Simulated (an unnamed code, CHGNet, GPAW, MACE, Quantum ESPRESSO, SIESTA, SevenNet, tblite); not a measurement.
## GPAW on random packing of B (63 atoms): settings against a plane-wave reference

Wanted: GPAW inputs and outputs for random packing of B (63 atoms), checked against a plane-wave reference.

Main program and level: GPAW 26.7.0; the method is named at each step.

### Step 1. Starting point

The cell holds 63 atoms: 63 B. Cell: a = 8.151 Å, b = 8.151 Å, c = 8.151 Å, α = 90.0°, β = 90.0°, γ = 90.0°. 63 atoms (63 B) packed at random in a cube at 2.09 g/cm³ and pushed apart as soft spheres; a start for melting by ab initio MD, not an equilibrated structure. Then every atom was moved at random, 0.05 Å r.m.s. a Cartesian component.

The yardstick, on the same geometry:

| Quantity | Value |
| --- | --- |
| method | Kohn-Sham DFT, PBE, SSSP efficiency 1.3.0 pseudopotentials, plane waves (Quantum ESPRESSO 7.5); sssp-pbe-1.3.0-efficiency, cutoffs 45/360 Ry, Γ point |
| r.m.s. force component | 1.274 eV/Å |
| longest force | 6.793 eV/Å |
| pressure | -20.87 GPa |
| time | 27 s on 2 MPI ranks of Arm Neoverse V2, shared host |
| CPU time | 53 s |

### Step 2. PBE, LCAO dzp, h 0.2 Å

Method: Kohn-Sham DFT, PBE, PAW, atomic orbitals (dzp).

run.py

```python
import numpy as np
from ase.io import read
from gpaw import GPAW, FermiDirac

atoms = read("structure.xyz")
atoms.calc = GPAW(
    mode="lcao",
    basis="dzp",
    h=0.2,
    xc="PBE",
    kpts={"size": (1, 1, 1), "gamma": True},
    occupations=FermiDirac(0.05),
    maxiter=200,
    symmetry={"point_group": False},
    txt="gpaw.txt",
)
energy = atoms.get_potential_energy(force_consistent=True)
forces = atoms.get_forces()
print(f"energy {energy:.6f} eV")
print("forces (eV/A)")
for i, (a, f) in enumerate(zip(atoms, forces)):
    print(f"{i:4d} {a.symbol:2s} {f[0]:10.5f} {f[1]:10.5f} {f[2]:10.5f}")
print(f"Fermi level {atoms.calc.get_fermi_level():.4f} eV")
for k in range(len(atoms.calc.get_ibz_k_points())):
    for s in range(atoms.calc.get_number_of_spins()):
        e = atoms.calc.get_eigenvalues(kpt=k, spin=s)
        n = np.searchsorted(e, atoms.calc.get_fermi_level())
        print(f"k {k} spin {s} levels about the Fermi level:", np.round(e[max(n - 6, 0):n], 4).tolist(), "|", np.round(e[n:n + 6], 4).tolist())
```

structure.xyz

```xyz
63
Lattice="8.15130 0.00000 0.00000 0.00000 8.15130 0.00000 0.00000 0.00000 8.15130" Properties=species:S:1:pos:R:3 pbc="T T T"
B 5.95933 5.97344 4.78400
B 1.29043 5.25343 7.27618
B 4.74968 0.37227 6.34579
B 7.92526 5.66149 8.10280
B 6.47890 3.16792 6.27047
B 4.08820 5.57255 4.59472
B 1.45786 0.76394 0.53106
B 0.42933 3.27878 4.06187
B 6.40643 2.96789 0.02951
B 5.95909 6.50042 0.72685
B 3.12317 2.05054 3.22164
B 1.95925 7.41059 5.39714
B 7.47539 4.73110 5.39820
B 1.54516 2.18708 1.97074
B 3.95729 5.81220 0.67468
B 0.13417 7.79916 0.29736
B 7.48721 5.34424 3.96324
B 5.18186 2.15594 5.92779
B 5.84921 4.76020 0.78049
B 4.17640 1.96300 7.75034
B 2.54484 2.02429 6.35899
B 2.98321 5.29981 7.02259
B 0.09912 1.39876 1.75098
B 5.97996 1.75180 3.87578
B 1.03285 6.48037 4.20191
B 4.52038 3.92990 1.61510
B 3.15349 7.03694 7.55960
B 7.08364 0.81081 7.88060
B 4.74830 1.89599 2.18292
B 6.70550 7.99667 5.01688
B 5.68716 0.17305 3.36404
B 3.00913 5.11087 2.54321
B 0.83347 8.02911 3.12439
B 0.10915 6.03718 5.87489
B 1.88238 6.73143 2.63548
B 4.80568 7.84489 1.68096
B 1.60825 3.19906 7.86421
B 7.36046 0.94392 3.87260
B 7.98452 5.90496 1.71846
B 4.72718 3.64771 4.78123
B 6.00229 4.47368 3.95558
B 6.62603 2.38841 1.95566
B 1.99438 3.58103 3.12985
B 3.00987 2.05502 1.00457
B 7.30813 7.41418 6.42746
B 5.35337 0.63971 0.04059
B 2.09488 6.13410 0.54361
B 5.14176 6.24227 7.06489
B 3.69555 0.05926 3.90879
B 3.82239 1.93015 5.15317
B 6.86723 4.60043 7.47393
B 1.99014 0.88980 4.06644
B 1.26435 4.68537 0.73639
B 5.85435 6.16801 2.95509
B 2.36966 5.04451 4.41083
B 2.56627 7.87587 1.43903
[... 3 atom lines left out ...]
B 0.73174 1.74764 5.13027
B 0.06342 4.21153 1.60092
B 7.00156 0.27666 2.08779
B 3.57915 6.98020 5.50816
```

Command:

```console
> OMP_NUM_THREADS=1 python run.py > output.txt
```

The log of the run:

```text
energy -334.950523 eV
forces (eV/A)
   0 B    -0.72457    3.35151    1.25615
   1 B     0.48750    0.06477   -1.51885
   2 B    -0.21319   -0.08756    0.20526
   3 B     2.01746    1.18009   -0.91386
   4 B     1.12166    1.52820   -0.31020
   5 B     0.90585   -1.76210    0.12655
   6 B     0.67690    0.22063   -0.57272
   7 B    -0.32248    0.04490    1.09112
   8 B    -2.12072    0.36209    1.14618
   9 B    -3.11587    0.53516    1.08594
  10 B     0.09239    0.20492   -0.83911
  11 B    -1.22440    1.39619   -0.82875
  12 B    -2.80066   -5.81027    3.51504
  13 B     1.93240    1.30816    0.32150
  14 B     1.29541   -1.54537   -0.66677
  15 B    -1.09641    0.48746   -0.41564
  16 B     1.14730    2.31202   -4.34895
  17 B     2.25589    1.19613    1.09438
  18 B    -2.60612   -1.60068    0.90698
  19 B    -0.70078   -0.24906    0.29694
  20 B    -1.30082    1.92833    1.07890
  21 B     1.39504    0.81486    0.80694
  22 B    -1.11828   -1.47123    0.01609
  23 B    -1.20558    3.17541   -0.99392
[...]
55 B     0.71726   -1.55894   -1.16044
  56 B     2.91744   -2.19382   -1.22770
  57 B     0.45901   -0.33023    0.15117
  58 B     1.51058    0.04368    0.21243
  59 B     0.11736   -0.31996    0.53804
  60 B    -3.33623   -1.56891    2.58473
  61 B     1.07483   -0.09785    0.62827
  62 B     0.81941    0.93463    2.04844
Fermi level 7.5774 eV
k 0 spin 0 levels about the Fermi level: [6.767, 7.063, 7.1791, 7.4004, 7.4759, 7.5395] | [7.5991, 7.6039, 7.6493, 7.8344, 7.8857, 8.015]
```

gpaw.txt:

```text
Input parameters:
  mode=LCAO(),
  basis={'default': 'dzp'},
  h=0.2,
  kpts=MonkhorstPack(size=(1, 1, 1), gamma=True),
  maxiter=200,
  occupations=Occupations(name='fermi-dirac', width=0.05, fixmagmom=False),
  symmetry=Symmetry(point_group=False),
  xc=XC(name='PBE')
Unit cell  # Å
| periodic |        x |        y |        z |  lengths |    angles |
|----------|----------|----------|----------|----------|-----------|
|      yes | 8.151300 | 0.000000 | 0.000000 | 8.151300 | 90.000000 |
|      yes | 0.000000 | 8.151300 | 0.000000 | 8.151300 | 90.000000 |
|      yes | 0.000000 | 0.000000 | 8.151300 | 8.151300 | 90.000000 |
Number of symmetries: 1
Symmetry operations  # r_c * U_cc + t_c -> r_c
|   | kind |            matrix            |
|---|------|------------------------------|
| 0 |  E   |  1, 0, 0,  0, 1, 0,  0, 0, 1 |
BZ-sampling:
  Number of BZ points: 1
  Number of IBZ points: 1
  Monkhorst-Pack size: [1, 1, 1]
  Monkhorst-Pack shift: [0, 0, 0]
[... lines left out ...]
  Fermi-Dirac:
[... lines left out ...]
xc functional:
  name: PBE with 2 nearest neighbor stencil
interpolation: tri-quintic # 5. degree polynomial
convergence criteria:
- Maximum [total energy] change in last 3 cyles: 0.0005 eV / valence electron
- Maximum integral of absolute [dens]ity change: 0.0001 electrons / valence electron
- Maximum integral of absolute [eigenst]ate change: 4e-08 eV^2 / valence electron
maximum number of iterations: 200
SCF iterations
|iter     |      energy | eigst |  dens |
|---------|-------------|-------|-------|
|iter:   1| -342.210493 |      c|       |
|iter:   2| -340.055020 |      c| -0.90 |
|iter:   3| -341.740936 |      c| -0.94 |
|iter:   4| -336.458327 |      c| -1.07 |
|iter:   5| -336.854356 |      c| -1.34 |
|iter:   6| -335.072175 |      c| -1.37 |
|iter:   7| -334.840354 |      c| -1.71 |
|iter:   8| -334.865826 |      c| -1.99 |
|iter:   9| -334.807693c|      c| -2.06 |
|iter:  10| -334.805652c|      c| -2.49 |
|iter:  11| -334.804247c|      c| -2.55 |
[...]
|iter:  15| -334.801144c|      c| -3.65 |
|iter:  16| -334.801126c|      c| -3.87 |
|iter:  17| -334.801107c|      c| -4.12c|
Converged in 17 steps
Energy contributions relative to reference atoms: (reference = -42177.842736)
Energy contributions:
  Kinetic:          55.033370
  Coulomb:         -25.678028
  Zero:              1.656471
  External:          0.000000
  Xc:             -365.663505
  Entropy:          -0.298832
  Spinorbit:         0.000000
  ----------------------------
  Free energy:    -334.950523
  Extrapolated:   -334.801107
dipole moment: (-19.638622, 1.434119, -5.078520)  # |e|*Ang
Fermi level: 7.577
Eigenvalues  # (at kpt = [0.000, 0.000, 0.000])
| band index |      eig [eV] | occ [0-2] |
|------------|---------------|-----------|
|          0 |        -7.926 |     2.000 |
|        ... |               |           |
|         86 |         6.532 |     2.000 |
|         87 |         6.636 |     2.000 |
[...]
|        101 |         8.249 |     0.000 |
|        ... |               |           |
|        117 |         9.820 |     0.000 |
Gap: 0.060 eV
Transition (v -> c):
  (s=0, k=0, n=93, [0.00, 0.00, 0.00]) -> (s=0, k=0, n=94, [0.00, 0.00, 0.00])
No difference between direct/indirect transitions
```

Banners, paths, timers and routine set-up lines are dropped from the logs unmarked, and long logs keep their key lines alone; longer cuts are marked.

Against the reference:

```yaml
r_m_s_force_component: 1.357 eV/Å
r_m_s_difference_of_force_components: 155.7 meV/Å
longest_difference_of_force_vectors: 564.5 meV/Å
force_difference_over_r_m_s_force: 12.22 %
slope_of_forces_against_the_reference_s: 1.06
correlation_of_force_components: 0.995
```

A closer look about B13, which bears the longest force: 13 atoms, nearest first, numbered in the order of the input, with positions taken from that point.

```tsv
atom	x	y	z	distance (Å)	Fx	Fy	Fz (eV/Å)
B13	0.00	0.00	0.00	0.00	-2.80	-5.81	3.52
B17	0.01	0.61	-1.43	1.56	1.15	2.31	-4.35
B34	0.79	1.31	0.48	1.60	2.02	1.97	2.17
B5	-1.00	-1.56	0.87	2.05	1.12	1.53	-0.31
B1	-1.52	1.24	-0.61	2.05	-0.72	3.35	1.26
B41	-1.47	-0.26	-1.44	2.08	-1.08	-1.55	-0.96
B51	-0.61	-0.13	2.08	2.17	-3.18	-1.51	-1.09
B8	1.11	-1.45	-1.34	2.26	-0.32	0.04	1.09
B57	0.45	-1.51	2.21	2.71	2.92	-2.19	-1.23
B25	1.71	1.75	-1.20	2.72	0.08	-0.86	0.12
B2	1.97	0.52	1.88	2.77	0.49	0.06	-1.52
B45	-0.17	2.68	1.03	2.88	0.86	-0.07	0.21
B4	0.45	0.93	2.70	2.90	2.02	1.18	-0.91
```

Atoms are counted from 1 here, from 0 in the log.

Forces lie 12 % from the reference's.

### Step 3. PBE, LCAO sz(dzp), h 0.2 Å

Method: Kohn-Sham DFT, PBE, PAW, atomic orbitals (sz(dzp)).

run.py: that of step 2 with these lines changed.

```diff
@@ -7,3 +7,3 @@
     mode="lcao",
-    basis="dzp",
+    basis="sz(dzp)",
     h=0.2,
```

structure.xyz is that of step 2.

The log of the run:

```text
energy -298.972466 eV
forces (eV/A)
   0 B    -1.43148    4.89919    2.58442
   1 B    -0.15127   -0.09369   -2.91720
   2 B    -0.21108   -0.82933   -0.02988
   3 B     1.58585    2.16782   -1.67489
   4 B     1.17573    1.18202   -1.54988
   5 B     0.51415   -1.71920    0.44663
   6 B     1.13817   -0.33197   -1.47668
   7 B    -1.90267    0.26717    0.29375
   8 B    -3.00143   -0.76219    2.04720
   9 B    -2.96408    0.95671    1.42082
  10 B     0.29733    0.51149   -0.63280
  11 B    -1.71181    1.74624   -0.42439
  12 B    -2.18153   -6.75046    5.13758
  13 B     1.86672    2.00430    0.94038
  14 B     1.18930   -1.94462   -0.09535
  15 B    -1.12440   -0.40459   -0.34771
  16 B     2.52146    2.48343   -6.11336
  17 B     3.08243    0.76007    1.28527
  18 B    -2.59480   -1.99089    1.51899
  19 B    -0.92266    0.43760    0.71669
  20 B    -1.19174    1.94092    1.64511
  21 B     1.87418   -0.37372   -0.55920
  22 B    -1.08436   -1.12833    0.30922
  23 B    -1.51810    4.36809   -0.30127
[...]
55 B     1.29563   -1.26357   -1.01806
  56 B     4.16230   -3.21651   -1.59328
  57 B     0.65410   -0.17648   -0.23224
  58 B     2.34562    1.01130    1.17864
  59 B    -0.77861   -1.04461    0.55588
  60 B    -3.88117   -2.81422    3.90762
  61 B     1.37698   -1.12474    0.24296
  62 B     1.02765    1.31053    1.92567
Fermi level 7.5619 eV
k 0 spin 0 levels about the Fermi level: [6.7632, 7.0705, 7.1552, 7.3239, 7.4604, 7.4915] | [7.5766, 7.6148, 7.6561, 7.8518, 7.8673, 8.0357]
```

gpaw.txt:

```text
Input parameters:
  mode=LCAO(),
  basis={'default': 'sz(dzp)'},
  h=0.2,
  kpts=MonkhorstPack(size=(1, 1, 1), gamma=True),
  maxiter=200,
  occupations=Occupations(name='fermi-dirac', width=0.05, fixmagmom=False),
  symmetry=Symmetry(point_group=False),
  xc=XC(name='PBE')
Unit cell  # Å
| periodic |        x |        y |        z |  lengths |    angles |
[... lines left out ...]
  Fermi-Dirac:
[... lines left out ...]
convergence criteria:
- Maximum [total energy] change in last 3 cyles: 0.0005 eV / valence electron
[... lines left out ...]
Converged in 15 steps
[... lines left out ...]
  Free energy:    -298.972466
  Extrapolated:   -298.843112
dipole moment: (-19.490178, 0.873822, -4.997429)  # |e|*Ang
Fermi level: 7.562
Eigenvalues  # (at kpt = [0.000, 0.000, 0.000])
| band index |      eig [eV] | occ [0-2] |
|------------|---------------|-----------|
|          0 |        -8.416 |     2.000 |
|        ... |               |           |
|         86 |         6.461 |     2.000 |
|         87 |         6.530 |     2.000 |
[...]
|        101 |         8.220 |     0.000 |
|        ... |               |           |
|        117 |         9.956 |     0.000 |
Gap: 0.085 eV
Transition (v -> c):
  (s=0, k=0, n=93, [0.00, 0.00, 0.00]) -> (s=0, k=0, n=94, [0.00, 0.00, 0.00])
No difference between direct/indirect transitions
```

Compared with the plane-wave run:

```
r.m.s. force component                  : 1.763 eV/Å
r.m.s. difference of force components   : 818.5 meV/Å
longest difference of force vectors     : 3016 meV/Å
force difference over r.m.s. force      : 64.25 %
slope of forces against the reference's : 1.251
correlation of force components         : 0.9041
```

This is a coarse setting, run to see what it loses.

Against the first run (12 %), the force difference from the reference is 64 %, with 252 basis functions against 819: the smaller basis costs accuracy.

### Step 4. revPBE, LCAO dzp, h 0.2 Å

Method: Kohn-Sham DFT, revPBE, PAW, atomic orbitals (dzp).

run.py: that of step 3 with these lines changed.

```diff
@@ -7,5 +7,5 @@
     mode="lcao",
-    basis="sz(dzp)",
+    basis="dzp",
     h=0.2,
-    xc="PBE",
+    xc="revPBE",
     kpts={"size": (1, 1, 1), "gamma": True},
```

structure.xyz is that of step 3.

The log of the run:

```text
energy -315.594856 eV
forces (eV/A)
   0 B    -0.72804    3.42972    1.33751
   1 B     0.47118    0.06788   -1.60771
   2 B    -0.22215   -0.12891    0.18846
   3 B     2.01133    1.23822   -0.92704
   4 B     1.14773    1.53217   -0.34908
   5 B     0.93828   -1.78551    0.09332
   6 B     0.69998    0.25954   -0.62794
   7 B    -0.41136    0.06653    1.06507
   8 B    -2.21587    0.30727    1.19072
   9 B    -3.07368    0.60053    1.08616
  10 B     0.12652    0.21183   -0.85260
  11 B    -1.26745    1.42856   -0.77517
[...]
58 B     1.58165    0.09245    0.24926
  59 B     0.04226   -0.34972    0.56450
  60 B    -3.41308   -1.67176    2.64338
  61 B     1.04451   -0.17427    0.59061
  62 B     0.86621    0.94361    2.08754
Fermi level 7.6637 eV
k 0 spin 0 levels about the Fermi level: [6.8501, 7.1453, 7.264, 7.4872, 7.5608, 7.6258] | [7.6855, 7.6904, 7.7359, 7.9223, 7.9736, 8.1045]
```

gpaw.txt:

```text
Input parameters:
  mode=LCAO(),
  basis={'default': 'dzp'},
  h=0.2,
  kpts=MonkhorstPack(size=(1, 1, 1), gamma=True),
  maxiter=200,
  occupations=Occupations(name='fermi-dirac', width=0.05, fixmagmom=False),
  symmetry=Symmetry(point_group=False),
  xc=XC(name='revPBE')
[... lines left out ...]
  Fermi-Dirac:
[... lines left out ...]
convergence criteria:
- Maximum [total energy] change in last 3 cyles: 0.0005 eV / valence electron
[... lines left out ...]
Converged in 17 steps
[... lines left out ...]
  Free energy:    -315.594856
[... lines left out ...]
Fermi level: 7.664
[... lines left out ...]
|          0 |        -7.896 |     2.000 |
|        ... |               |           |
|         86 |         6.614 |     2.000 |
|         87 |         6.717 |     2.000 |
[...]
|        101 |         8.342 |     0.000 |
|        ... |               |           |
|        117 |         9.921 |     0.000 |
Gap: 0.060 eV
Transition (v -> c):
  (s=0, k=0, n=93, [0.00, 0.00, 0.00]) -> (s=0, k=0, n=94, [0.00, 0.00, 0.00])
No difference between direct/indirect transitions
```

Compared with the plane-wave run:

- r.m.s. force component: 1.379 eV/Å
- r.m.s. difference of force components: 197.8 meV/Å
- longest difference of force vectors: 708.1 meV/Å
- force difference over r.m.s. force: 15.53 %
- slope of forces against the reference's: 1.074
- correlation of force components: 0.992

Against the first run (12 %), the force difference from the reference is 16 %; the model has changed, so this is no error of the program alone.

[end of part 1 of 2]

[Also dropped from logs without a mark: logging warnings of Python, and SIESTA's first energy breakdown and zero terms.]

[Logs are printed without paths, hosts, clocks, repeated set-up lines and the standing remarks that a program may print on its own settings, such as how far it seeks lower states.]

[Hosts, paths, dates, database ids (printed as entryN), source tags and the programs' standing remarks are cut or masked in the printed files.]
